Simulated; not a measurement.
# Interface layers in TaN/ZnO/TaN, part 3 of 3

What does a monolayer at the interface do to tunnelling in TaN/ZnO/TaN? Both electrodes are TaN rock salt(111); the barrier is ZnO wurtzite(0001) (whole bilayers). In the first transport cell, after relaxation, the nearest pair of electrode and barrier is Ta–O at 2.05 Å, along the normal, at the lower face and Ta–Zn at 2.91 Å, at a slant, at the upper one. Added layers are forced onto the same net, whatever their own spacing. All share a net of side 3.125 Å, which strains the lower electrode by +0.0 % and the barrier by -5.0 %, against typed lattice constants near PBE's. The first steps treat the bulk electrodes alone.

PBE DFT, plane waves, PAW files (the session's first sound run).

So far, transmission at the Fermi level (a spin, zone mean): step 4 (transmission over a wide range of energy, inserted clean, atomic planes in the …) 0.0320; step 5 (conductance, inserted clean, atomic planes in the barrier 8) 0.0211; step 7 (the open system: T(E), inserted 1 monolayer of V at the left face, gap between …) 0.00411; step 8 (conductance, inserted 1 monolayer of V at the left face, gap between the …) 0.00595.

### Step 9. Relaxing the interfaces, 17 atoms, spin collinear, start atoms

This step: PBE DFT, plane waves, PAW files.

System of this step: TaN/1 monolayer of Ni/ZnO/TaN. The cell holds 17 atoms: 4 N, 4 Ta, 1 Ni, 4 O and 4 Zn. Cell: a = 3.125 Å, b = 3.125 Å, c = 39.237 Å, α = 90.0°, β = 90.0°, γ = 120.0°. Vacuum lies along c.

input.yaml

```yaml
crystal:
  lattice:
    - [3.125, 0.0, 0.0]
    - [-1.5625, 2.7063293868, 0.0]
    - [0.0, 0.0, 39.2372672635]
  atoms:
    - { symbol: "N", position: [0.0, 0.0, 0.2038877974] }
    - { symbol: Ta, position: [0.33333333, 0.66666667, 0.2364094768] }
    - { symbol: "N", position: [0.66666667, 0.33333333, 0.2689311562] }
    - { symbol: Ta, position: [0.0, 0.0, 0.3014528356] }
    - { symbol: Ni, position: [0.33333333, 0.66666667, 0.3622190727], spin: 0.7 }
    - { symbol: O, position: [0.33333333, 0.66666667, 0.4119167233] }
    - { symbol: Zn, position: [0.66666667, 0.33333333, 0.4286948454] }
    - { symbol: O, position: [0.66666667, 0.33333333, 0.4818255653] }
    - { symbol: Zn, position: [0.33333333, 0.66666667, 0.4986036873] }
    - { symbol: O, position: [0.33333333, 0.66666667, 0.5517344072] }
    - { symbol: Zn, position: [0.66666667, 0.33333333, 0.5685125292] }
    - { symbol: O, position: [0.66666667, 0.33333333, 0.6216432491] }
    - { symbol: Zn, position: [0.33333333, 0.66666667, 0.6384213712] }
    - { symbol: Ta, position: [0.66666667, 0.33333333, 0.6985471644] }
    - { symbol: "N", position: [0.0, 0.0, 0.7310688438] }
    - { symbol: Ta, position: [0.33333333, 0.66666667, 0.7635905232] }
    - { symbol: "N", position: [0.66666667, 0.33333333, 0.7961122026] }
magnetization:
  spin_polarized: true
kpoints:
  mp_grid: { grid: [8, 8, 1] }
scf:
  occupations: { method: fermi_dirac, width: 0.1 }
  max_iter: 150
hamiltonian:
  xc: pbe
efield:
  axis: 3
  dipole_correction: true
relax:
  f_tol: 0.04
  max_steps: 60
output:
  forces: true
```

On the command line:

```bash
dft run input.yaml --threads 8 --pin off --max-ram 24576MiB --backend cpu --events-out ev --progress --plain --runs-dir out
```

Run time: 98 s. Hardware: 8 threads of Arm Neoverse V2, shared host; peak memory 1.8 GiB.

Step by step:

```csv
step,energy less that of the first step (eV),largest force component (eV/Å)
1,0.0000,5.0487
2,-2.1813,1.3723
3,-2.6852,0.6267
4,-2.8586,0.5010
5,-2.8862,0.2203
6,-2.8973,0.0505
7,-2.8972,0.0766
8,-2.8973,0.0505
9,-2.8972,0.0782
10,-2.8976,0.0049
```

Relaxation steps 7, 9 were tried and not accepted.

The run keeps the 6 symmetry operations that it works with, so distortions that break them were not tested.

The atoms that moved most (Å):

```
atom     dx     dy      dz  length
  N1  0.000  0.000   0.654   0.654
 Ta4  0.000  0.000   0.415   0.415
  N3  0.000  0.000   0.372   0.372
 N17  0.000  0.000  -0.364   0.364
 Ta2  0.000  0.000   0.288   0.288
  O8  0.000  0.000  -0.218   0.218
  O6  0.000  0.000  -0.215   0.215
 O10  0.000  0.000  -0.201   0.201
```

The largest force component on a free atom ends at 0.0049 eV/Å. The work functions of the outer faces are 5.65 and 5.60 eV.

### Step 10. The open system: T(E), inserted 1 monolayer of Ni at the left face, gap between the electrodes 15.1 Å

This step: PBE DFT, plane waves, PAW files; ballistic transmission by layer matching between semi-infinite leads.

System of this step: TaN/1 monolayer of Ni/ZnO/TaN. The cell holds 39 atoms: 16 Ta, 14 N, 1 Ni, 4 O and 4 Zn. Its edges and angles: a = 3.125 Å, b = 3.125 Å, c = 64.796 Å, α = 90.0°, β = 90.0°, γ = 120.0°. Regions: left electrode, 15 atoms (8 Ta and 7 N); barrier, 9 atoms (1 Ni, 4 O and 4 Zn); right electrode, 15 atoms (8 Ta and 7 N). Vacuum lies along c.

input.yaml

```yaml
crystal:
  lattice:
    - [3.125, 0.0, 0.0]
    - [-1.5625, 2.7063293868, 0.0]
    - [0.0, 0.0, 64.7963130794]
  atoms:
    - { symbol: Ta, position: [0.33333333, 0.66666667, 0.108030838] }
    - { symbol: "N", position: [0.66666667, 0.33333333, 0.1276778747] }
    - { symbol: Ta, position: [0.0, 0.0, 0.1473249114] }
    - { symbol: "N", position: [0.33333333, 0.66666667, 0.1669719481] }
    - { symbol: Ta, position: [0.66666667, 0.33333333, 0.1866189848] }
    - { symbol: "N", position: [0.0, 0.0, 0.2062660215] }
    - { symbol: Ta, position: [0.33333333, 0.66666667, 0.2259130582] }
    - { symbol: "N", position: [0.66666667, 0.33333333, 0.2455600949] }
    - { symbol: Ta, position: [0.0, 0.0, 0.2652071316] }
    - { symbol: "N", position: [0.33333333, 0.66666667, 0.2848541683] }
    - { symbol: Ta, position: [0.66666667, 0.33333333, 0.3045012049] }
    - { symbol: "N", position: [0.0, 0.0, 0.3241482416] }
    - { symbol: Ta, position: [0.33333333, 0.66666667, 0.3437952783] }
    - { symbol: "N", position: [0.66666667, 0.33333333, 0.363442315] }
    - { symbol: Ta, position: [0.0, 0.0, 0.3837994815] }
    - { symbol: Ni, position: [0.33333333, 0.66666667, 0.4114683123], spin: 0.7 }
    - { symbol: O, position: [0.33333333, 0.66666667, 0.4409642703] }
    - { symbol: Zn, position: [0.66666667, 0.33333333, 0.4527912074] }
    - { symbol: O, position: [0.66666667, 0.33333333, 0.4832480003] }
    - { symbol: Zn, position: [0.33333333, 0.66666667, 0.495397806] }
    - { symbol: O, position: [0.33333333, 0.66666667, 0.5258506403] }
    - { symbol: Zn, position: [0.66666667, 0.33333333, 0.5379827862] }
    - { symbol: O, position: [0.66666667, 0.33333333, 0.5683949818] }
    - { symbol: Zn, position: [0.33333333, 0.66666667, 0.5818685658] }
    - { symbol: Ta, position: [0.66666667, 0.33333333, 0.6168982579] }
    - { symbol: "N", position: [0.0, 0.0, 0.636557685] }
    - { symbol: Ta, position: [0.33333333, 0.66666667, 0.6562047217] }
    - { symbol: "N", position: [0.66666667, 0.33333333, 0.6758517584] }
    - { symbol: Ta, position: [0.0, 0.0, 0.6954987951] }
    - { symbol: "N", position: [0.33333333, 0.66666667, 0.7151458317] }
    - { symbol: Ta, position: [0.66666667, 0.33333333, 0.7347928684] }
    - { symbol: "N", position: [0.0, 0.0, 0.7544399051] }
    - { symbol: Ta, position: [0.33333333, 0.66666667, 0.7740869418] }
    - { symbol: "N", position: [0.66666667, 0.33333333, 0.7937339785] }
    - { symbol: Ta, position: [0.0, 0.0, 0.8133810152] }
    - { symbol: "N", position: [0.33333333, 0.66666667, 0.8330280519] }
    - { symbol: Ta, position: [0.66666667, 0.33333333, 0.8526750886] }
    - { symbol: "N", position: [0.0, 0.0, 0.8723221253] }
    - { symbol: Ta, position: [0.33333333, 0.66666667, 0.891969162] }
magnetization:
  spin_polarized: true
kpoints:
  mp_grid: { grid: [12, 12, 1] }
scf:
  occupations: { method: fermi_dirac, width: 0.1 }
  max_iter: 150
hamiltonian:
  xc: pbe
output:
  transmission:
    kmesh: [12, 12]
    e_range: [-3, 3]
    de: 0.1
    leads: [[6, 8], [31, 33]]
  dos: { projected: true, e_range: [-6, 5], de: 0.05 }
  write_potential: true
  write_density: true
  volumetric_format: npy
```

It took 5.1 min on 8 threads; peak memory 7.6 GiB; 39 min of CPU time.

Each spin. Table of transmission, zone mean by energy, zero at the Fermi level:

```csv
energy (eV),"transmission, up","transmission, down"
-3.00,0.116,0.116
-2.90,0.171,0.171
-2.70,0.102,0.102
-2.50,0.155,0.155
-2.40,0.0894,0.0894
-2.10,0.131,0.131
-1.90,0.138,0.138
-1.60,0.0841,0.0841
-1.50,0.130,0.130
-1.30,0.0795,0.0795
-1.00,0.00874,0.00874
-0.70,0.00261,0.00261
-0.40,0.00163,0.00163
-0.10,0.00160,0.00160
0.00,0.00180,0.00180
0.10,0.00213,0.00213
0.40,0.00651,0.00651
0.70,0.0156,0.0156
1.00,0.0340,0.0340
1.30,0.0150,0.0150
1.60,0.0428,0.0428
1.90,0.0286,0.0286
2.10,0.00884,0.00884
2.40,0.0225,0.0225
2.70,0.0217,0.0217
3.00,0.0229,0.0229
```

At the Fermi level the transmission is 0.0018 (up) and 0.0018 (down), as a zone mean for one spin on this coarse mesh. In the worse lead the potential repeats within 25.4 meV, which the program flags as too much for a lead, so G carries that doubt.

### Step 11. Conductance, inserted 1 monolayer of Ni at the left face, gap between the electrodes 15.1 Å

Changes to input.yaml since step 10:

```diff
@@ -56,9 +56,5 @@
   transmission:
-    kmesh: [12, 12]
-    e_range: [-3, 3]
-    de: 0.1
+    kmesh: [30, 30]
+    e_range: [-0.26, 0.27]
+    de: 0.0375
     leads: [[6, 8], [31, 33]]
-  dos: { projected: true, e_range: [-6, 5], de: 0.05 }
-  write_potential: true
-  write_density: true
-  volumetric_format: npy
```

Wall time 6 min (8 threads); peak memory 6.5 GiB.

G = 1.7e12 S/m² (1/G = 0.595 Ω µm²), 0.087 times the clean junction. The largest error estimate is 6.9 %, from the leads' potential steps. In the worse lead the potential repeats within 25.4 meV, which the program flags as too much for a lead, so G carries that doubt.

### Step 12. The runs side by side

This step: Conductance with and without an inserted layer.

No new run: the results side by side.

Ladder, by row:

```csv
level,run,G (S/m²),resistance beyond half of each lead's own (Ω µm²),core seconds
clean,converged,1.94e13,0.05106,1035
1 monolayer of V at the left face,converged,5.71e12,0.1744,1012
1 monolayer of Ni at the left face,converged,1.68e12,0.594,2622
```

### Step 13. What came out

```yaml
conductance_clean: 1.9e13 S/m²
conductance_1_monolayer_of_v_at_the_left_face: 5.7e12 S/m²
conductance_1_monolayer_of_ni_at_the_left_face: 1.7e12 S/m²
```

What this shows: With 1 monolayer of V at the left face the conductance is 0.30 times that of the clean junction. With 1 monolayer of Ni at the left face the conductance is 0.087 times that of the clean junction. The program's largest error estimate on these conductances is 73 %, from the mesh across the current, in the run that gave 5.7e12 S/m². In 1 of these 3 runs a lead's potential steps by more than 25 meV, which the program flags as too much. No spin-orbit coupling, phonons, disorder or image charges enter; the interfaces are ordered, one cell wide and lattice-matched by strain. Semilocal gaps are too small, which can bring a band edge of the barrier nearer to the Fermi level than it is.

[Logs are printed without paths, hosts, clocks, repeated set-up lines and the standing remarks that a program may print on its own settings, such as how far it seeks lower states.]

[Hosts, paths, dates, database ids (printed as entryN), source tags and the programs' standing remarks are cut or masked in the printed files.]
